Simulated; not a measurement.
Records of electronic-structure calculations.

```json
{"subject": "1T-HfS2 bilayer (AA) in a perpendicular field", "lattice_ang": [[3.4318, 0.0, 0.0], [-1.7159, 2.9721, 0.0], [0.0, 0.0, 26.3441]], "atoms": [["S", 0.6667, 0.3333, 0.3416], ["Hf", 1.0, 0.0, 0.3987], ["S", 0.3333, 0.6667, 0.4555], ["S", 0.6667, 0.3333, 0.5445], ["Hf", 1.0, 1.0, 0.6013], ["S", 0.3333, 0.6667, 0.6584]], "method": "plane-wave DFT, RPBE-D3(BJ), built-in PAW (and 2 further levels or steps)", "program": "unnamed code", "settings_of_one_run": "cutoff 420 eV, 18×18×1 k-mesh, smearing width 0.05 eV, 2 layers, stack 1T-HfS2 bilayer (AA)", "cost": "11 runs, 10 min in all on 4 threads of Arm Neoverse N1, shared host (the runs of this entry)", "notes": "The program’s warnings: xc potential rough in thin density. Semilocal functionals give gaps that are too small, and excitons are not included. Spin-orbit coupling is left out, which matters for the bands of elements this heavy. RPBE with D3(BJ) overbinds, and the relaxed cell is some per cent too small.", "results": {"gap_without_field": "0.501 eV", "ionisation_energy_upper_face": "5.81 eV", "electron_affinity_upper_face": "5.31 eV", "equivalent_conductor_thickness_atoms_held": "9.71 Å", "equivalent_conductor_thickness_atoms_relaxed": "9.87 Å"}}
```

[Logs are printed without paths, hosts, clocks, repeated set-up lines and the standing remarks that a program may print on its own settings, such as how far it seeks lower states.]

[Hosts, paths, dates, database ids (printed as entryN), source tags and the programs' standing remarks are cut or masked in the printed files.]

[Maps of the electrostatic potential energy from the program leave out the sawtooth potential of an applied field or a dipole correction, so their vacuum need not be flat; planar profiles and work functions include it.]
